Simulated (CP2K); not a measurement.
Consider trifluoroethylene at its PBE geometry (Å).

```xyz
6

F     1.4956    1.0044    0.1391
C     0.6968   -0.0972    0.0563
C    -0.6304    0.0166   -0.0533
F    -1.3101    1.1600   -0.0935
F    -1.4624   -1.0303   -0.1385
H     1.2104   -1.0534    0.0898
```

Method: CP2K XAS_TDP, all-electron GAPW, PBEh(45%), aug-cc-pVDZ, TDA, GW2X-corrected core level, no relativity.

Where do the C K-edge lines lie, and how strong are they?

Leading lines: C2 290.41 eV and C3 292.31 eV. The leading line of an atom is its first one with 35 % of the strongest within 2.5 eV of its lowest line over the strength cut. Core ionisation energies at this level: C2 295.54 and C3 297.96 eV.

The first six lines of each atom with a strength over 0.0015:

| atom | energy (eV) | states | strength, one atom | above the computed threshold |
| --- | --- | --- | --- | --- |
| C2 (bonded to C, F and H) | 290.41 | 1 | 0.0525 |  |
|  | 291.59 | 1 | 0.0389 |  |
|  | 293.45 | 1 | 0.0063 |  |
|  | 294.22 | 1 | 0.0115 |  |
|  | 294.97 | 1 | 0.0059 |  |
|  | 295.36 | 1 | 0.0036 |  |
| C3 (bonded to C and 2 F) | 292.31 | 1 | 0.0669 |  |
|  | 294.17 | 1 | 0.0510 |  |
|  | 295.25 | 1 | 0.0183 |  |
|  | 296.91 | 1 | 0.0053 |  |
|  | 297.71 | 1 | 0.0098 |  |
|  | 297.82 | 1 | 0.0065 |  |

Lines are vertical, at one geometry, with no vibrational structure. GW2X ionisation energies and lines can be off by 1 to 2 eV either way, and a good line position may hide errors that cancel. These values hold no scalar relativity, about 0.1 eV for C 1s. Rydberg lines, and the discretised continuum above threshold, depend on the basis and the box.

Measured cost: 14 s on 2 threads of Arm Neoverse V2, shared host (CP2K, core-level spectrum, PBEh(45%), all-electron, C2HF3, 6 atoms, basis aug-cc-pVDZ).

[Banner, clock and machine lines of the logs are left out without a mark of their own.]

[Logs are printed without paths, hosts, clocks, repeated set-up lines and the standing remarks that a program may print on its own settings, such as how far it seeks lower states.]

[Hosts, paths, dates, database ids (printed as entryN), source tags and the programs' standing remarks are cut or masked in the printed files.]
